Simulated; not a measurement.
## Quasiparticle gap of Ge2As4W (MoSi2N4-type monolayer)

Aim: the quasiparticle gap of Ge2As4W (MoSi2N4-type monolayer), starting from LDA.

Main program and level: unnamed code; LDA, then G0W0 on it, plane waves, PAW.

Most raw output is cut from this account.

In doubt: masses and optical values from hybrid runs of this build are listed as unsure (in some of the runs), which bears on the screening that GW takes from such a start.

### 1. The starting structure

The cell holds 7 atoms: 1 W, 4 As and 2 Ge. Its edges and angles: a = 3.610 Å, b = 3.610 Å, c = 43.200 Å, α = 90.0°, β = 90.0°, γ = 120.0°. Vacuum lies along c.

The structure was relaxed with LDA. The runs that relaxed it are not among those shown. Spin-orbit coupling is left out unless a step names it. The Coulomb interaction is cut off across the vacuum.

The logs state that the PAW files were generated under PBE.

### 2. The LDA band structure

Levels along a band path and on the mesh show where this functional puts the band edges.

This step: DFT, LDA, plane waves, PAW; PAW set soft_1.

input.yaml reads:

```yaml
crystal:
  lattice:
    - [3.6098771035, 0.0, 0.0]
    - [-1.8049385518, 3.1262452762, 0.0]
    - [0.0, 0.0, 43.2]
  atoms:
    - { symbol: W, position: [0.0, 0.0, 0.5] }
    - { symbol: As, position: [0.3333333333, 0.6666666667, 0.5335697027] }
    - { symbol: As, position: [0.3333333333, 0.6666666667, 0.4664302973] }
    - { symbol: Ge, position: [0.3333333333, 0.6666666667, 0.5889312921] }
    - { symbol: Ge, position: [0.3333333333, 0.6666666667, 0.4110687079] }
    - { symbol: As, position: [0.6666666667, 0.3333333333, 0.6157689906] }
    - { symbol: As, position: [0.6666666667, 0.3333333333, 0.3842310094] }
  periodic: [true, true, false]
kpoints:
  mp_grid: { grid: [6, 6, 1] }
  band_path:
    path:
      - [0, 0, 0]
      - [0.5, 0, 0]
      - [0.3333333333333, 0.3333333333333, 0]
      - [0, 0, 0]
    npoints: 10
hamiltonian:
  xc: lda
  pseudopotentials: { kind: paw, paw: { folder: soft_1 }, xc_functional: pbe }
scf:
  occupations: { method: fermi_dirac, width: 0.02 }
  n_extra_bands: 6
output:
  eigenvalues: true
  write_density: true
  write_potential: true
  elf: true
  volumetric_format: npy
```

Started as:

```bash
> dft run input.yaml --threads 8 --pin off --max-ram 17510MiB --backend cpu --events-out ev --progress --plain --runs-dir out
```

Elapsed: 9.8 s, on 8 threads of Arm Neoverse V2, shared host; peak memory 1.8 GiB; 75 s of CPU time.

Numbers from this step:

| Quantity | Value |
| --- | --- |
| filled bands | 51 |
| gap | 0.4466 eV |
| valence top at | K |
| conduction bottom at | K |
| least direct gap | 0.4466 eV |
| cell height | 43.20 Å |
| thickness between outer atoms | 10.00 Å |
| ionisation potential (top face) | 5.055 eV |
| electron affinity (top face) | 4.609 eV |

Over mesh and path the gap is 0.447 eV, direct, at k = (0.333, 0.333, 0.000). The program's warnings for this run: xc potential rough in thin density.

Electronic bands along the path, in eV, zero at the top of the highest nominally filled band:

```csv
point,band 48,band 49,band 50,band 51,band 52,band 53,band 54,band 55
Γ,-0.32,-0.30,-0.30,-0.14,2.05,2.07,2.95,2.95
halfway,-1.43,-1.41,-1.12,-0.67,1.68,1.90,1.93,2.56
M,-2.11,-1.36,-1.00,-0.88,0.97,1.27,1.53,1.57
halfway,-2.25,-2.08,-1.41,-0.39,0.72,1.11,1.55,2.55
K,-1.97,-1.89,-1.84,0.00,0.45,0.81,1.92,2.36
halfway,-1.94,-1.92,-1.00,-0.75,1.51,1.97,2.35,2.90
Γ,-0.32,-0.30,-0.30,-0.14,2.05,2.07,2.95,2.95
```

Electrostatic potential energy in the ca plane at fractional y = 0.667, with atoms of As and Ge within 0.2 Å of it. With pseudopotentials it is smooth inside the atoms' cores, unlike the true potential.

Ten even steps from '0' (-27 eV) to '9' (0 eV), each cell a mean:
```
99999999876678899999887545788999988876678999
99999999865678899999987435789999998875578999
99999999876677789988887656788889887776678999
99999999988753357864346777643468753357889999
99999999988400015624642676246336500005899999
99999999997201103528981575299825301102799999
99999999997300004527971676279625400003799999
99999999988620036742224777423247620026889999
99999999987766678886667667766788876667789999
```
Columns run along c (16.0 Å, from fractional 0.30 to 0.67 of the cell; values clipped at the 3rd and 97th percentile), rows up along a (3.6 Å). Atoms in or near the plane, at fractional coordinates: As at (0.53, 0.33), As at (0.47, 0.33), Ge at (0.59, 0.33), Ge at (0.41, 0.33).

Valence density in the ca plane at fractional y = 0.667, with atoms of As and Ge within 0.2 Å of it. It is the smooth field of the valence electrons, not physical close to the nuclei.

Values in e/Å³, 5 rows by 16 columns, each cell a mean:
```
 0  0  0  0  0  0  0  0  0  0  0  0  0  0  0  0
 0  0  0  0  0  0  0  0  0  0  0  0  0  0  0  0
 0  0  0  0  3  4  1  6  0  1  6  0  6  1  0  0
 0  0  0  0  6  9  1 15  1  1 15  1 13  2  0  0
 0  0  0  0  0  0  0  1  0  0  1  0  1  0  0  0
```
Columns run along c (16.0 Å, from fractional 0.30 to 0.67 of the cell), rows up along a (3.6 Å). Atoms in or near the plane, at fractional coordinates: As at (0.53, 0.33), As at (0.47, 0.33), Ge at (0.59, 0.33), Ge at (0.41, 0.33).

### 3. One-shot GW

G0W0 replaces the xc potential by a self-energy built once from the orbitals of the start. Levels are corrected in the window of bands that the input names, at points of the mesh.

This step: G0W0 on LDA, plane waves, PAW; PAW set soft_1.

input.yaml, the sections that differ from step 2:

```yaml
kpoints:
  mp_grid: { grid: [6, 6, 1] }
scf:
  occupations: { method: fixed }
  convergence: { dr2_threshold: 1.0e-10 }
gw:
  n_empty_bands: 580
  ecut_chi: 65.0
  qp_bands: [v2, c2]
  qp_kpoints: band_edges
  screening: { model: contour_deformation }
# crystal, hamiltonian: as in step 2
# output: removed
```

It took 10 min on 8 threads; peak memory 15 GiB; 78 min of CPU time.

Numbers from this step:

```
bands summed                                    : 631
plane waves in the screening matrix             : 615
q-points in the mesh                            : 36
G0W0 gap over the corrected points              : 0.5798 eV
k of the valence top                            : 0.3333, 0.3333, 0
k of the conduction bottom                      : 0.3333, 0.3333, 0
starting gap on the mesh                        : 0.4466 eV
Z at the valence top                            : 0.6606
Z at the conduction bottom                      : 0.6555
least direct G0W0 gap over the corrected points : 0.5798 eV
```

Over 6 of 7 irreducible mesh points the G0W0 gap is 0.580 eV, direct, at k = (0.333, 0.333, 0.000). The LDA gap of this run on the mesh is 0.447 eV. The two states that bound the G0W0 gap lie that far apart at the start, so the correction of the gap is 0.580 − 0.447 = +0.133 eV. The program's warnings for this run: metallic iterate. The program marks 12 of the 24 corrected levels as in doubt (energies apart, Σc rises), among them the conduction bottom.

Labels follow the order of the start: v1 is the top filled band, c1 the lowest empty one; levels that stay degenerate share a row, the window can cut a multiplet, doubted levels are not marked in this list, bands outside the window were not corrected, and the list may be a part of the corrected levels. Levels before and after the correction, in eV, zero at the valence-band top of each column:

|  | conduction bottom | valence top |
| --- | --- | --- |
| Kohn-Sham | 0.45 | 0.00 |
| G0W0 | 0.58 | 0.00 |

```
                        level  occupation  energy (eV)
Kohn-Sham  (0.333 0.333 0) v2           2       -1.841
Kohn-Sham  (0.333 0.333 0) v1           2        0.000
Kohn-Sham  (0.333 0.333 0) c1           0        0.447
Kohn-Sham  (0.333 0.333 0) c2           0        0.806
     G0W0  (0.333 0.333 0) v2           2       -2.305
     G0W0  (0.333 0.333 0) v1           2        0.000
     G0W0  (0.333 0.333 0) c1           0        0.580
     G0W0  (0.333 0.333 0) c2           0        1.300
```

The parts of the quasiparticle energy for the two states that bound the G0W0 gap, in eV on the run's own scale (QP = start + Σx + Σc − Vxc, with Σc at the quasiparticle energy):

| edge | k | band | start | Σx | Σc | Vxc | Z | QP |
| --- | --- | --- | --- | --- | --- | --- | --- | --- |
| valence top | (0.333, 0.333, 0.000) | 51 | −5.055 | −18.443 | 0.059 | −18.747 | 0.661 | −4.692 |
| conduction bottom | (0.333, 0.333, 0.000) | 52 | −4.609 | −14.950 | −3.209 | −18.656 | 0.655 | −4.112 |

### 4. Spin-orbit coupling in LDA

This run has two-component orbitals with spin-orbit coupling.

This step: DFT, LDA with spin-orbit coupling, plane waves, PAW; PAW set soft_1.

input.yaml, as its differences from that of step 3:

```diff
@@ -15,14 +15,20 @@
 kpoints:
-  mp_grid: { grid: [6, 6, 1] }
+  mp_grid: { grid: [9, 9, 1] }
+  band_path:
+    path:
+      - [0, 0, 0]
+      - [0.5, 0, 0]
+      - [0.3333333333333, 0.3333333333333, 0]
+      - [0, 0, 0]
+    npoints: 10
 hamiltonian:
   xc: lda
-  pseudopotentials: { kind: paw, paw: { folder: soft_1 }, xc_functional: pbe }
+  pseudopotentials: { kind: paw_fr, paw: { folder: soft_1 }, xc_functional: pbe }
 scf:
-  occupations: { method: fixed }
-  convergence: { dr2_threshold: 1.0e-10 }
-gw:
-  n_empty_bands: 580
-  ecut_chi: 65.0
-  qp_bands: [v2, c2]
-  qp_kpoints: band_edges
-  screening: { model: contour_deformation }
+  occupations: { method: fermi_dirac, width: 0.02 }
+  n_extra_bands: 12
+magnetization:
+  noncollinear: true
+  spin_orbit: true
+output:
+  eigenvalues: true
```

The job ended after 1.9 min (8 threads; peak memory 7.2 GiB).

Numbers from this step:

| Quantity | Value |
| --- | --- |
| filled bands | 102 |
| gap | 0.1649 eV |
| valence top at | K |
| conduction bottom at | K |
| least direct gap | 0.1649 eV |
| cell height | 43.20 Å |
| thickness between outer atoms | 10.00 Å |
| ionisation potential (top face) | 4.809 eV |
| electron affinity (top face) | 4.644 eV |

Over mesh and path the gap is 0.165 eV, direct, at k = (0.333, 0.333, 0.000). LDA+SOC against LDA: 0.165 − 0.447 = −0.282 eV. The runs also differ in mesh (6×6×1 and 9×9×1), so how much of this comes from spin-orbit coupling alone is not known.

### 5. Side by side

Each gap is the least one over the points named; times are wall times on shared hosts, not benchmarks. A G0W0 time includes the run's own self-consistent start. Rows marked * are further runs, not shown as steps, whose inputs differ from the G0W0 step on the same start in the columns given; solver thresholds can differ too. Rows marked ? have an edge level that the program doubts.

| level | mesh | files, cutoff | bands summed, screening | points | gap (eV) | valence top | conduction bottom | least direct gap (eV) | time |
| --- | --- | --- | --- | --- | --- | --- | --- | --- | --- |
| LDA | 6×6×1 | soft_1 PAW, 420 eV | - | mesh and path | 0.447 | (0.333, 0.333, 0.000) | (0.333, 0.333, 0.000) | 0.447 | 9.8 s |
| LDA+SOC | 9×9×1 | soft_1 PAW, 420 eV | - | mesh and path | 0.165 | (0.333, 0.333, 0.000) | (0.333, 0.333, 0.000) | 0.165 | 1.9 min |
| G0W0@LDA*? | 6×6×1 | soft_1 PAW, 420 eV | 146, 19.5 eV | 5 of 7 irreducible mesh points | 0.744 | (0.333, 0.333, 0.000) | (0.333, 0.333, 0.000) | 0.744 | 45 s |
| G0W0@LDA*? | 6×6×1 | soft_1 PAW, 420 eV | 320, 39 eV | 5 of 7 irreducible mesh points | 0.794 | (0.333, 0.333, 0.000) | (0.333, 0.333, 0.000) | 0.794 | 2.1 min |
| G0W0@LDA? | 6×6×1 | soft_1 PAW, 420 eV | 631, 65 eV | 6 of 7 irreducible mesh points | 0.580 | (0.333, 0.333, 0.000) | (0.333, 0.333, 0.000) | 0.580 | 10 min |
| G0W0@LDA*? | 3×3×1 | soft_1 PAW, 420 eV | 320, 39 eV | all 3 irreducible mesh points | 0.208 | (0.333, 0.333, 0.000) | (0.333, 0.333, 0.000) | 0.208 | 33 s |

### 6. Summary of results

```
LDA gap over mesh and path                       : 0.447 eV, direct, at k = (0.333, 0.333, 0.000)
G0W0@LDA gap over 6 of 7 irreducible mesh points : 0.580 eV, direct, at k = (0.333, 0.333, 0.000)
LDA+SOC gap over mesh and path                   : 0.165 eV
GW settings                                      : 6×6×1 mesh, 580 empty bands, screening to 65 eV, PAW set soft_1 files
known limits                                     : finite bands, screening cutoff and k mesh; no spin-orbit coupling in G0W0; screening cutoff under 40 eV in some runs; crude mesh
```

Over 6 of 7 irreducible mesh points the G0W0 gap is 0.580 eV, direct, at k = (0.333, 0.333, 0.000). The LDA gap of this run on the mesh is 0.447 eV. The two states that bound the G0W0 gap lie that far apart at the start, so the correction of the gap is 0.580 − 0.447 = +0.133 eV. The valence state moves by −4.692 − (−5.055) = +0.363 eV and the conduction state by −4.112 − (−4.609) = +0.497 eV, on the run's own scale; how far single levels stand from their limit in bands is not shown. Both edges that LDA shows over mesh and path lie at k points where levels were corrected. Levels at other points were not corrected, so a lower G0W0 gap elsewhere in the zone is not ruled out. From 146 bands and 19.5 eV to 631 bands and 65 eV the gap moves by 0.580 − 0.744 = −0.164 eV (rung by rung 0.744, 0.794, 0.580 eV); bands and screening cutoff rise together, so their parts are not told apart. An edge row is in doubt in the runs with 146, 320 and 631 bands, so no limit is drawn and it is not known. With the 3×3×1 mesh in place of the 6×6×1 mesh and all else as in the G0W0@LDA row with 320 bands, the gap differs by 0.208 − 0.794 = −0.586 eV, and that of the start by 0.388 − 0.447 = −0.059 eV. The program doubts an edge level of G0W0@LDA with 320 bands (3×3×1, soft_1 PAW). The program doubts an edge level of G0W0@LDA with 320 bands (6×6×1, soft_1 PAW). G0W0 on other starts in this series, not shown as steps and not all at these settings: 0.743 eV on HSE06 (6×6×1, soft_1 PAW, 320 bands, 39 eV). The program doubts an edge level of G0W0@HSE06 with 320 bands (6×6×1, soft_1 PAW). LDA+SOC against LDA: 0.165 − 0.447 = −0.282 eV. The runs also differ in mesh (6×6×1 and 9×9×1), so how much of this comes from spin-orbit coupling alone is not known. What spin-orbit coupling does to the G0W0 levels was not computed, so no sum with the G0W0 gap is formed. For the G0W0 step: the program's warnings for this run: metallic iterate. The program marks 12 of the 24 corrected levels as in doubt (energies apart, Σc rises), among them the conduction bottom. For the further run with 146 bands on the 6×6×1 mesh, the program warns: metallic iterate. For the further run with 320 bands on the 6×6×1 mesh, the program warns: metallic iterate. For the further run with 320 bands on the 3×3×1 mesh, the program warns: metallic iterate. The G0W0 runs are scalar-relativistic. G0W0 is shown with one set of atomic data (soft_1 PAW), so the error from the files is not known here. A screening cutoff under 40 eV is crude: G0W0@LDA with 146 bands at 19.5 eV and G0W0@LDA with 320 bands at 39 eV. The 3×3×1 mesh is crude for this cell: the images of its supercell lie only 11 Å apart.

[Paths, hosts, dates, memory and timing lines, banners, echoed tables and standing remarks are left out of the program output.]

[Logs are printed without paths, hosts, clocks, repeated set-up lines and the standing remarks that a program may print on its own settings, such as how far it seeks lower states.]

[Runs of the session that timed out or met a known fault of the program may be left out.]

[Cells called generated may have been cut or substituted from an entry of the Crystallography Open Database or the Materials Project.]

[Hosts, paths, dates, database ids (printed as entryN), source tags and the programs' standing remarks are cut or masked in the printed files.]
